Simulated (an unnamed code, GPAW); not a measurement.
**Cutoff, mesh and smearing for a 10-layer slab of Rh(110)**

Wanted: a convergence study on the slab a 10-layer slab of Rh(110).

Method: unnamed-code plane waves; slab in vacuum with a dipole correction, relaxation, in the first sound run; inputs show where later runs differ, in GPAW 26.7.0 and the unnamed code.

### Step 1. The structure

The cell holds 10 atoms: 10 Rh. Cell: a = 3.800 Å, b = 2.687 Å, c = 28.092 Å, α = 90.0°, β = 90.0°, γ = 90.0°. Vacuum lies along c.

### Step 2. Relaxing the atoms

The atoms are relaxed first, since the surface dipole, and with it the work function, follows the positions of the outer layers. The lowest 5 atoms are held at bulk positions and keep their forces.

The input, input.yaml:

```yaml
crystal:
  lattice:
    - [3.8, 0.0, 0.0]
    - [0.0, 2.6870057685, 0.0]
    - [0.0, 0.0, 28.0915259583]
  atoms:
    - { symbol: Rh, position: [0.5, 0.5, 0.2847833903] }
    - { symbol: Rh, position: [0.0, 0.0, 0.3326093035] }
    - { symbol: Rh, position: [0.5, 0.5, 0.3804352168] }
    - { symbol: Rh, position: [0.0, 0.0, 0.4282611301] }
    - { symbol: Rh, position: [0.5, 0.5, 0.4760870434] }
    - { symbol: Rh, position: [0.0, 0.0, 0.5239129566] }
    - { symbol: Rh, position: [0.5, 0.5, 0.5717388699] }
    - { symbol: Rh, position: [0.0, 0.0, 0.6195647832] }
    - { symbol: Rh, position: [0.5, 0.5, 0.6673906965] }
    - { symbol: Rh, position: [0.0, 0.0, 0.7152166097] }
kpoints:
  mp_grid: { grid: [8, 12, 1] }
hamiltonian:
  xc: pbe
scf:
  occupations: { method: fermi_dirac, width: 0.1 }
efield:
  axis: 3
  dipole_correction: true
  ramp_width: 0.05
relax:
  f_tol: 0.02
  max_steps: 60
  constraints: [{ sites: [0, 1, 2, 3, 4] }]
output:
  write_potential: true
  write_density: true
  volumetric_format: npy
```

Started as:

```bash
$ dft run input.yaml --threads 4 --pin off --max-ram 8192MiB --backend cpu --events-out ev --progress --plain --runs-dir out
```

Numbers of over 12 decimals in the logs are rounded to 6 here.

The program printed:

```text
Engine: dft, aarch64-unknown-linux-gnu
Pseudopotentials: kind: paw
Pseudopotential: Rh, paw, valence charge 17, recommended cutoff 420 eV (normal), Rh.paw
Functional definition: PBE
  parameter kappa = 0.804
  parameter beta = 0.066725
  exchange = pbe_x(kappa = kappa, mu = beta*pi^2/3)
  correlation = pbe_c(beta = beta)
Crystal: 10 atoms, lattice volume = 286.832 Å³
Basis set: ecut = 420 eV, 5645 PW (Γ), exchange–correlation on 54×36×384 points (8 copies of the dense FFT grid, shifted against one another)
Bands: 102, of which v1, the nominal top of the filled ones, is band 85 counted from 1 (84 counted from 0)
Symmetry: 4 space group operations
k-points: 35 of 96
Non-local potential: Rh, projectors of the file, l = 0: 3, l = 1: 2, l = 2: 2, l = 3: 1
PAW form: soft (Blöchl's): semilocal exchange-correlation on the pseudo side does not see the compensation charge
PAW one-centre angular grid: Rh, 590 points (default); XC on 64 Gauss nodes
Initial density: superposition of atomic densities (neutral atoms: chi_scale 0, normalization atom), corrected by the library's trained network
Initial wavefunctions: pseudopotential atomic-orbital guess
Functional: x = pbe(κ = 0.804, μ = 0.219515), c = pbe(β = 0.066725)
SCF iter   1: F=—  HF=-64025.940613 eV  |F-HF|=—  |Δ(HF+E_count)|=         —  Δρ=8.19e-3  dr2=1.78e0  ethr=1.77e-3  p=0.000 e·Å  D=1.76e-13 V/Å  ΔV_dip=-0.00 eV  dr2_dipole=9.17e-9  V_vac-E_F(+/−)=4.39/4.39 eV  ⟨swp⟩=7.6  Hψ=15786  notcnv=0  defer=35
efield: sawtooth ramp at fractional position 0.9750 (placed from the atoms, in the widest stretch of the axis that holds none; the zero of the levels goes with the place), width 0.0500; the density the first Hamiltonian is built on has a dipole p = 0.000 e·Å; the dipole correction subtracts the counter field D = 1.76e-13 V/Å, which shifts the + side's vacuum level by -0.00 eV against the − side's; the planar-averaged density in the ramp window peaks in size at 3.5e-5 e/Å³
preconditioner: auto → LDOS  [metal: Δε(μ)=0.017 eV  Ē_g=5.461 eV  σ=0.100 eV  W_gap=0.04  n_scr=70 (ndim 8)  ℏωp=20.8 eV  f_vac=0.473  D(μ)=15.19/eV (n_scr^D=154)  β→1.0]
SCF iter   2: F=—  HF=-64025.923949 eV  |F-HF|=—  |Δ(HF+E_count)|=   1.67e-2  Δρ=2.89e-3  dr2=2.82e-2  ethr=1.05e-3  p=0.000 e·Å  D=1.96e-6 V/Å  ΔV_dip=-0.00 eV  dr2_dipole=8.21e-7  V_vac-E_F(+/−)=4.66/4.66 eV  ⟨swp⟩=2.0  Hψ=4242  notcnv=0  defer=72
SCF iter   3: F=—  HF=-64025.921657 eV  |F-HF|=—  |Δ(HF+E_count)|=   2.29e-3  Δρ=1.47e-3  dr2=6.47e-3  ethr=1.66e-5  p=-0.000 e·Å  D=-1.49e-5 V/Å  ΔV_dip=0.00 eV  dr2_dipole=1.20e-7  V_vac-E_F(+/−)=4.63/4.63 eV  ⟨swp⟩=3.5  Hψ=8104  notcnv=0  defer=72
SCF iter   4: F=—  HF=-64025.920129 eV  |F-HF|=—  |Δ(HF+E_count)|=   1.53e-3  Δρ=2.17e-4  dr2=1.86e-4  ethr=3.81e-6  p=0.000 e·Å  D=4.38e-7 V/Å  ΔV_dip=-0.00 eV  dr2_dipole=1.09e-7  V_vac-E_F(+/−)=4.65/4.65 eV  ⟨swp⟩=2.0  Hψ=5062  notcnv=0  defer=72
SCF iter   5: F=—  HF=-64025.920167 eV  |F-HF|=—  |Δ(HF+E_count)|=   3.81e-5  Δρ=7.42e-5  dr2=3.62e-5  ethr=1.10e-7  p=-0.000 e·Å  D=-3.22e-7 V/Å  ΔV_dip=0.00 eV  dr2_dipole=1.69e-8  V_vac-E_F(+/−)=4.66/4.66 eV  ⟨swp⟩=3.1  Hψ=7251  notcnv=0  defer=72
SCF iter   6: F=-64025.920177 eV  HF=-64025.920178 eV  |F-HF|=6.82e-7  |Δ(HF+E_count)|=   1.10e-5  Δρ=2.10e-5  dr2=2.04e-6  ethr=5.88e-9  p=0.000 e·Å  D=2.68e-7 V/Å  ΔV_dip=-0.00 eV  dr2_dipole=1.41e-8  V_vac-E_F(+/−)=4.66/4.66 eV  ⟨swp⟩=12.6  Hψ=32407  notcnv=0
SCF 1 converged in 6 iterations: F = -64025.920177 eV  dr2 = 2.04e-6
  greatest PAW one-centre occupation: 1.000 electrons in one spin orbital (limit 2), on the Rh atom at site 4 (counted from 0), in its partial waves of l = 0
relax step   1: F+E_penalty+E_count = -64025.92017702 eV  Δ(F+E_penalty+E_count) = +0.000e0 eV  max|allowed force component| = 7.544e-1 eV/Å  Δτ_max = 0.0000 Å  (6 SCF iters, dr2 threshold 1.00e-5 eV, accepted)
Initial density: handed on by an earlier stage of this run
Initial wavefunctions: those handed on with the density
iter 1 solved again at ethr=1.08e-4 eV; its pass at ethr=3.10e-3 eV (dr2=1.84e-1 eV) is discarded
SCF iter   1: F=—  HF=-64025.982228 eV  |F-HF|=—  |Δ(HF+E_count)|=         —  Δρ=8.48e-3  dr2=1.57e-1  ethr=1.08e-4  p=-0.000 e·Å  D=-3.27e-7 V/Å  ΔV_dip=0.00 eV  dr2_dipole=6.38e-2  V_vac-E_F(+/−)=4.65/4.65 eV  ⟨swp⟩=1.9  Hψ=12683  notcnv=0  defer=75
efield: sawtooth ramp at fractional position 0.9750 (handed on by an earlier solve), width 0.0500; the density the first Hamiltonian is built on has a dipole p = -0.000 e·Å; the dipole correction subtracts the counter field D = -3.27e-7 V/Å, which shifts the + side's vacuum level by +0.00 eV against the − side's; the planar-averaged density in the ramp window peaks in size at 2.7e-6 e/Å³
preconditioner: auto → LDOS  [metal: Δε(μ)=0.003 eV  Ē_g=5.473 eV  σ=0.100 eV  W_gap=0.01  n_scr=70 (ndim 8)  ℏωp=20.8 eV  f_vac=0.474  D(μ)=15.52/eV (n_scr^D=154)  β→1.0]
SCF iter   2: F=—  HF=-64025.977209 eV  |F-HF|=—  |Δ(HF+E_count)|=   5.02e-3  Δρ=4.50e-3  dr2=4.82e-2  ethr=9.25e-5  p=0.003 e·Å  D=1.66e-3 V/Å  ΔV_dip=-0.05 eV  dr2_dipole=3.87e-3  V_vac-E_F(+/−)=4.62/4.67 eV  ⟨swp⟩=2.1  Hψ=6584  notcnv=0  defer=75
SCF iter   3: F=—  HF=-64025.967466 eV  |F-HF|=—  |Δ(HF+E_count)|=   9.74e-3  Δρ=1.11e-3  dr2=7.87e-3  ethr=2.83e-5  p=0.002 e·Å  D=1.48e-3 V/Å  ΔV_dip=-0.04 eV  dr2_dipole=1.72e-3  V_vac-E_F(+/−)=4.62/4.66 eV  ⟨swp⟩=2.8  Hψ=6840  notcnv=0  defer=75
SCF iter   4: F=—  HF=-64025.966481 eV  |F-HF|=—  |Δ(HF+E_count)|=   9.85e-4  Δρ=3.80e-4  dr2=5.35e-4  ethr=4.63e-6  p=0.003 e·Å  D=1.74e-3 V/Å  ΔV_dip=-0.05 eV  dr2_dipole=2.72e-5  V_vac-E_F(+/−)=4.62/4.67 eV  ⟨swp⟩=2.7  Hψ=5701  notcnv=0  defer=76
SCF iter   5: F=—  HF=-64025.966449 eV  |F-HF|=—  |Δ(HF+E_count)|=   3.28e-5  Δρ=1.56e-4  dr2=1.57e-4  ethr=3.15e-7  p=0.003 e·Å  D=1.82e-3 V/Å  ΔV_dip=-0.05 eV  dr2_dipole=4.28e-6  V_vac-E_F(+/−)=4.62/4.67 eV  ⟨swp⟩=2.2  Hψ=5337  notcnv=0  defer=76
SCF iter   6: F=-64025.966449 eV  HF=-64025.966469 eV  |F-HF|=2.02e-5  |Δ(HF+E_count)|=   2.01e-5  Δρ=5.63e-5  dr2=2.28e-5  ethr=2.09e-8  p=0.003 e·Å  D=1.85e-3 V/Å  ΔV_dip=-0.05 eV  dr2_dipole=4.42e-6  V_vac-E_F(+/−)=4.62/4.67 eV  ⟨swp⟩=12.1  Hψ=34942  notcnv=0
SCF 2 converged in 6 iterations: F = -64025.966449 eV  dr2 = 2.28e-5
  greatest PAW one-centre occupation: 1.000 electrons in one spin orbital (limit 2), on the Rh atom at site 2 (counted from 0), in its partial waves of l = 0
[...]
SCF iter   2: F=—  HF=-64025.974094 eV  |F-HF|=—  |Δ(HF+E_count)|=   4.65e-4  Δρ=9.00e-4  dr2=1.69e-3  ethr=4.92e-6  p=0.002 e·Å  D=1.25e-3 V/Å  ΔV_dip=-0.04 eV  dr2_dipole=4.17e-6  V_vac-E_F(+/−)=4.63/4.67 eV  ⟨swp⟩=2.1  Hψ=6396  notcnv=0  defer=78
SCF iter   3: F=—  HF=-64025.973620 eV  |F-HF|=—  |Δ(HF+E_count)|=   4.74e-4  Δρ=2.88e-4  dr2=3.69e-4  ethr=9.95e-7  p=0.002 e·Å  D=1.34e-3 V/Å  ΔV_dip=-0.04 eV  dr2_dipole=6.60e-5  V_vac-E_F(+/−)=4.63/4.67 eV  ⟨swp⟩=2.7  Hψ=6716  notcnv=0  defer=78
SCF iter   4: F=—  HF=-64025.973585 eV  |F-HF|=—  |Δ(HF+E_count)|=   3.51e-5  Δρ=1.09e-4  dr2=3.84e-5  ethr=2.17e-7  p=0.002 e·Å  D=1.27e-3 V/Å  ΔV_dip=-0.04 eV  dr2_dipole=5.37e-7  V_vac-E_F(+/−)=4.63/4.67 eV  ⟨swp⟩=2.7  Hψ=5698  notcnv=0  defer=78
SCF iter   5: F=—  HF=-64025.973582 eV  |F-HF|=—  |Δ(HF+E_count)|=   2.74e-6  Δρ=3.81e-5  dr2=8.89e-6  ethr=4.12e-9  p=0.002 e·Å  D=1.24e-3 V/Å  ΔV_dip=-0.03 eV  dr2_dipole=5.25e-8  V_vac-E_F(+/−)=4.63/4.67 eV  ⟨swp⟩=12.5  Hψ=34088  notcnv=0
SCF iter   6: F=-64025.973584 eV  HF=-64025.973584 eV  |F-HF|=4.43e-7  |Δ(HF+E_count)|=   2.34e-6  Δρ=1.34e-5  dr2=1.05e-6  ethr=4.12e-9  p=0.002 e·Å  D=1.23e-3 V/Å  ΔV_dip=-0.03 eV  dr2_dipole=6.21e-8  V_vac-E_F(+/−)=4.64/4.67 eV  ⟨swp⟩=11.7  Hψ=29784  notcnv=0
SCF 3 converged in 6 iterations: F = -64025.973584 eV  dr2 = 1.05e-6
relax step   3: F+E_penalty+E_count = -64025.97358374 eV  Δ(F+E_penalty+E_count) = -7.135e-3 eV  max|allowed force component| = 5.388e-2 eV/Å  Δτ_max = 0.0261 Å  (6 SCF iters, dr2 threshold 7.00e-6 eV, accepted)
SCF iter   1: F=—  HF=-64025.973888 eV  |F-HF|=—  |Δ(HF+E_count)|=         —  Δρ=2.14e-4  dr2=8.27e-5  ethr=5.22e-7  p=0.002 e·Å  D=1.23e-3 V/Å  ΔV_dip=-0.03 eV  dr2_dipole=3.20e-5  V_vac-E_F(+/−)=4.64/4.67 eV  ⟨swp⟩=2.4  Hψ=6161  notcnv=0  defer=77
efield: sawtooth ramp at fractional position 0.9750 (handed on by an earlier solve), width 0.0500; the density the first Hamiltonian is built on has a dipole p = 0.002 e·Å; the dipole correction subtracts the counter field D = 1.23e-3 V/Å, which shifts the + side's vacuum level by -0.03 eV against the − side's; the planar-averaged density in the ramp window peaks in size at 4.5e-6 e/Å³
preconditioner: auto → LDOS  [metal: Δε(μ)=0.003 eV  Ē_g=5.472 eV  σ=0.100 eV  W_gap=0.01  n_scr=70 (ndim 8)  ℏωp=20.8 eV  f_vac=0.473  D(μ)=15.51/eV (n_scr^D=154)  β→1.0]
SCF iter   2: F=—  HF=-64025.973726 eV  |F-HF|=—  |Δ(HF+E_count)|=   1.63e-4  Δρ=9.03e-5  dr2=1.75e-5  ethr=4.86e-8  p=0.002 e·Å  D=1.08e-3 V/Å  ΔV_dip=-0.03 eV  dr2_dipole=1.17e-6  V_vac-E_F(+/−)=4.64/4.67 eV  ⟨swp⟩=2.0  Hψ=5821  notcnv=0  defer=77
SCF iter   3: F=—  HF=-64025.973724 eV  |F-HF|=—  |Δ(HF+E_count)|=   1.39e-6  Δρ=3.83e-5  dr2=8.29e-6  ethr=1.03e-8  p=0.002 e·Å  D=1.13e-3 V/Å  ΔV_dip=-0.03 eV  dr2_dipole=1.56e-6  V_vac-E_F(+/−)=4.64/4.67 eV  ⟨swp⟩=2.0  Hψ=5483  notcnv=0  defer=77
SCF iter   4: F=—  HF=-64025.973724 eV  |F-HF|=—  |Δ(HF+E_count)|=   4.63e-7  Δρ=7.80e-6  dr2=2.43e-7  ethr=4.88e-9  p=0.002 e·Å  D=1.10e-3 V/Å  ΔV_dip=-0.03 eV  dr2_dipole=2.31e-11  V_vac-E_F(+/−)=4.64/4.67 eV  ⟨swp⟩=2.0  Hψ=4948  notcnv=0  defer=77
SCF iter   5: F=—  HF=-64025.973724 eV  |F-HF|=—  |Δ(HF+E_count)|=   1.47e-7  Δρ=3.79e-6  dr2=1.55e-7  ethr=5.88e-11  p=0.002 e·Å  D=1.10e-3 V/Å  ΔV_dip=-0.03 eV  dr2_dipole=2.50e-9  V_vac-E_F(+/−)=4.64/4.67 eV  ⟨swp⟩=11.2  Hψ=28762  notcnv=0
SCF iter   6: F=-64025.973724 eV  HF=-64025.973724 eV  |F-HF|=4.03e-9  |Δ(HF+E_count)|=   3.88e-8  Δρ=1.28e-6  dr2=1.61e-8  ethr=5.88e-11  p=0.002 e·Å  D=1.09e-3 V/Å  ΔV_dip=-0.03 eV  dr2_dipole=1.79e-13  V_vac-E_F(+/−)=4.64/4.67 eV  ⟨swp⟩=10.1  Hψ=25403  notcnv=0
SCF 4 converged in 6 iterations: F = -64025.973724 eV  dr2 = 1.61e-8
relax step   4: F+E_penalty+E_count = -64025.97372390 eV  Δ(F+E_penalty+E_count) = -1.402e-4 eV  max|allowed force component| = 9.136e-3 eV/Å  Δτ_max = 0.0033 Å  (6 SCF iters, accepted)
NSCF: frozen V_eff on 35 k-points
the band table was solved once a step of the walk had ended and its energy, with any forces and stress, was formed, with the checks that follow a solve (17744 applications of the Hamiltonian). They found nothing against the state; the energy, forces and stress were not computed again (output.eigenvalues in the input reference)
WARN: The input density's exchange-correlation potential varies sharply where the density is thin. Do not read a vacuum level from v_tot or v_xc, or from such a field of the output density. On a cell that repeats whose density bears no net charge and no dipole along the vacuum's axis use v_es (v_loc + v_h of the components); under efield.dipole_correction with no amplitude use v_es + v_field, which holds any external [...]
SCF converged after 6 iterations
Free energy (F): -64025.973724 eV
Harris-Foulkes:  -64025.973724 eV  (|F-HF|=4.03e-9)
Internal energy: -64025.451581 eV  (E = F + TS)
E sigma→0 (E₀):  -64025.712652 eV
Entropy (-TS):   -0.522143 eV (-52.214 meV/atom)
Fermi energy:    8.301495 eV
Dipole field:    D = 0.001095 V/Å  (p = 0.001736 e·Å, saw-weighted, corrected)
Work function:   Φ+ = 4.6397 eV   Φ− = 4.6704 eV
Levels:          The Fermi level and band energies are counted from a zero that moves with the ramp; work functions are not
--- Per-component energies (eV) ---
  E_band       = -3212.269296
  E_kinetic    = 5728.054168
  E_local      = -340266.264052  (includes V_loc(G=0)·N_el)
  E_nonlocal   = 3552.373260
  E_hartree    = 166633.364770
  E_xc         = -2213.984332
  E_vxc        = -2778.677011  (∫ρ·V_xc dr)
  E_paw        = -35871.390064  (= ΣΔE_a)
  E_vpaw       = -2714.517056  (= ΣTr[D̂ρ^β])
  E_aug_tail   = 0.008550  (compensation charges beyond the density's cutoff)
  E_efield     = 0.000001  (sawtooth field / dipole correction)
  E_vefield    = -0.004049  (∫n·V_field dr)
  E_ewald      = 138412.386120
  E_smearing   = -0.522143  (= −TS)
  E_closure    = 0.000000  (closes the sum)
  Σ components = -64025.973724   (vs F -64025.973724, Δ=0.00e0)
--- Forces (eV/Å), atoms counted from 1 ---
  atom   1  Rh     0.00000000     0.00000000     0.67417600
  atom   2  Rh     0.00000000     0.00000000    -0.76033350
  atom   3  Rh     0.00000000     0.00000000    -0.25994620
  atom   4  Rh     0.00000000     0.00000000     0.26809616
  atom   5  Rh     0.00000000     0.00000000     0.07534301
  atom   6  Rh     0.00000000     0.00000000     0.00018925
  atom   7  Rh     0.00000000     0.00000000     0.00500514
  atom   8  Rh     0.00000000     0.00000000    -0.00885378
  atom   9  Rh     0.00000000     0.00000000     0.00913554
  atom  10  Rh     0.00000000     0.00000000    -0.00278180
  max |Σ_I F_I| component: 2.98e-5 eV/Å
--- Band table (eV; the first three rows and the last of 35) ---
  k-point 0: bands = [... 81 lower, 7.5355, 7.6209, 7.7420, 7.8120, 7.9773, 8.1319, 8.3732, 8.4658, ... 13 higher]
  k-point 1: bands = [... 81 lower, 7.4493, 7.5910, 7.6336, 7.9621, 7.9690, 8.1341, 8.3979, 8.4139, ... 13 higher]
  k-point 2: bands = [... 81 lower, 7.6074, 7.6289, 7.7217, 7.9104, 7.9631, 8.0613, 8.2082, 8.2510, ... 13 higher]
  k-point 34: bands = [... 81 lower, 8.7583, 8.8052, 8.8279, 8.9046, 8.9122, 8.9262, 8.9298, 9.1279, ... 13 higher]
--- Relaxed structure (4 steps of the walk, 4 accepted, 0 SCFs on fresh bases) ---
  F+E_penalty+E_count = -64025.97372390 eV   max|allowed force component| = 9.136e-3 eV/Å
  atoms:
    - { symbol: Rh, position: [0.5, 0.5, 0.2847833903] }
    - { symbol: Rh, position: [0.0, 0.0, 0.3326093035] }
    - { symbol: Rh, position: [0.5, 0.5, 0.380435] }
    - { symbol: Rh, position: [0.0, 0.0, 0.4282611301] }
    - { symbol: Rh, position: [0.5, 0.5, 0.476087] }
    - { symbol: Rh, position: [0.0, 0.0, 0.525212] }
    - { symbol: Rh, position: [0.5, 0.5, 0.572723] }
    - { symbol: Rh, position: [0.0, 0.0, 0.621429] }
    - { symbol: Rh, position: [0.5, 0.5, 0.671335] }
    - { symbol: Rh, position: [0.0, 0.0, 0.714870] }
```

It took 3.5 min on 4 threads of Arm Neoverse N1, shared host; peak memory 1.3 GiB; 14 min of CPU time.

Relaxation path:

```csv
step,energy less that of the first step (eV),largest force component (eV/Å)
1,0.0000,0.7544
2,-0.0463,0.3347
3,-0.0534,0.0539
4,-0.0535,0.0091
```

The run keeps the 4 symmetry operations that it works with, so distortions that break them were not tested.

The atoms that moved most (Å):

| atom | dx | dy | dz | length |
| --- | --- | --- | --- | --- |
| Rh9 | 0.000 | 0.000 | 0.111 | 0.111 |
| Rh8 | 0.000 | 0.000 | 0.052 | 0.052 |
| Rh6 | 0.000 | 0.000 | 0.037 | 0.037 |
| Rh7 | 0.000 | 0.000 | 0.028 | 0.028 |
| Rh10 | 0.000 | 0.000 | -0.010 | 0.010 |

Numbers from this step:

- free energy: -64025.9737 eV
- smearing term TS: 0.5221 eV
- symmetry operations: 4
- upper work function: 4.640 eV
- lower work function: 4.670 eV
- dipole along the normal: 0.001736 e·Å
- dipole field: 0.001095 V/Å
- vacuum level above: 12.94 eV
- vacuum level below: 12.97 eV

The electrostatic potential energy of an electron (with the applied field's), less the Fermi level, planar mean oscillates, so the rows of the table below give means over windows of 1.32 Å about each position, cut where the curve ends. Its maxima inside the range that stand out by 2 % of the span (Å: eV): 8.6: -10.2, 9.9: -10.8, 11.4: -10.8, 12.7: -10.7, 14.0: -9.88, 15.4: -10.9, 16.8: -10.2, 18.1: -9.37, 19.5: -13.1. Its minima: 8.0: -14.8, 9.4: -15.6, 10.7: -15.6, 12.0: -15.6, 13.3: -15.5, 14.8: -15.6, 16.1: -15.6, 17.4: -15.4, 18.9: -15.8, 20.0: -15.2.

The electrostatic potential energy of an electron (with the applied field's), less the Fermi level, planar mean by z; means over each step:

| z (Å) | electrostatic potential energy of an electron (with the applied field's), less the Fermi level, planar mean (eV) |
| --- | --- |
| 0.66 | 4.67 |
| 1.98 | 4.67 |
| 3.30 | 4.67 |
| 4.62 | 4.66 |
| 5.94 | 4.40 |
| 7.26 | -3.43 |
| 8.58 | -12.7 |
| 9.90 | -13.2 |
| 11.22 | -13.2 |
| 12.54 | -13.2 |
| 13.86 | -12.7 |
| 15.18 | -13.2 |
| 16.50 | -12.9 |
| 17.82 | -12.5 |
| 19.14 | -14.2 |
| 20.46 | -8.43 |
| 21.78 | 3.94 |
| 23.10 | 4.62 |
| 24.42 | 4.64 |
| 25.74 | 4.64 |
| 27.06 | 4.64 |

The valence density, planar mean oscillates, so the rows of the table below give means over windows of 1.32 Å about each position, cut where the curve ends. Its maxima inside the range that stand out by 2 % of the span (Å: e/Å³): 8.0: 1.58, 9.4: 1.64, 10.7: 1.64, 12.0: 1.64, 13.3: 1.62, 14.8: 1.63, 16.1: 1.64, 17.4: 1.62, 18.9: 1.65, 20.0: 1.60. Its minima: 8.6: 0.837, 9.9: 0.844, 11.4: 0.837, 12.7: 0.827, 14.0: 0.770, 15.4: 0.853, 16.8: 0.798, 18.1: 0.741, 19.5: 1.03.

Table of valence density, planar mean by z; means over each step:

| z (Å) | valence density, planar mean (e/Å³) |
| --- | --- |
| 3.30 | 1.3e-5 |
| 4.62 | 3.4e-4 |
| 5.94 | 0.0101 |
| 7.26 | 0.536 |
| 8.58 | 1.22 |
| 9.90 | 1.23 |
| 11.22 | 1.23 |
| 12.54 | 1.23 |
| 13.86 | 1.20 |
| 15.18 | 1.24 |
| 16.50 | 1.21 |
| 17.82 | 1.19 |
| 19.14 | 1.33 |
| 20.46 | 0.939 |
| 21.78 | 0.0280 |
| 23.10 | 8.4e-4 |
| 24.42 | 3.0e-5 |

The relaxation lowered the energy of the cell by 0.0535 eV.

(Part 1 of 3 ends here.)

[Logs are printed without paths, hosts, clocks, repeated set-up lines and the standing remarks that a program may print on its own settings, such as how far it seeks lower states.]

[Hosts, paths, dates, database ids (printed as entryN), source tags and the programs' standing remarks are cut or masked in the printed files.]
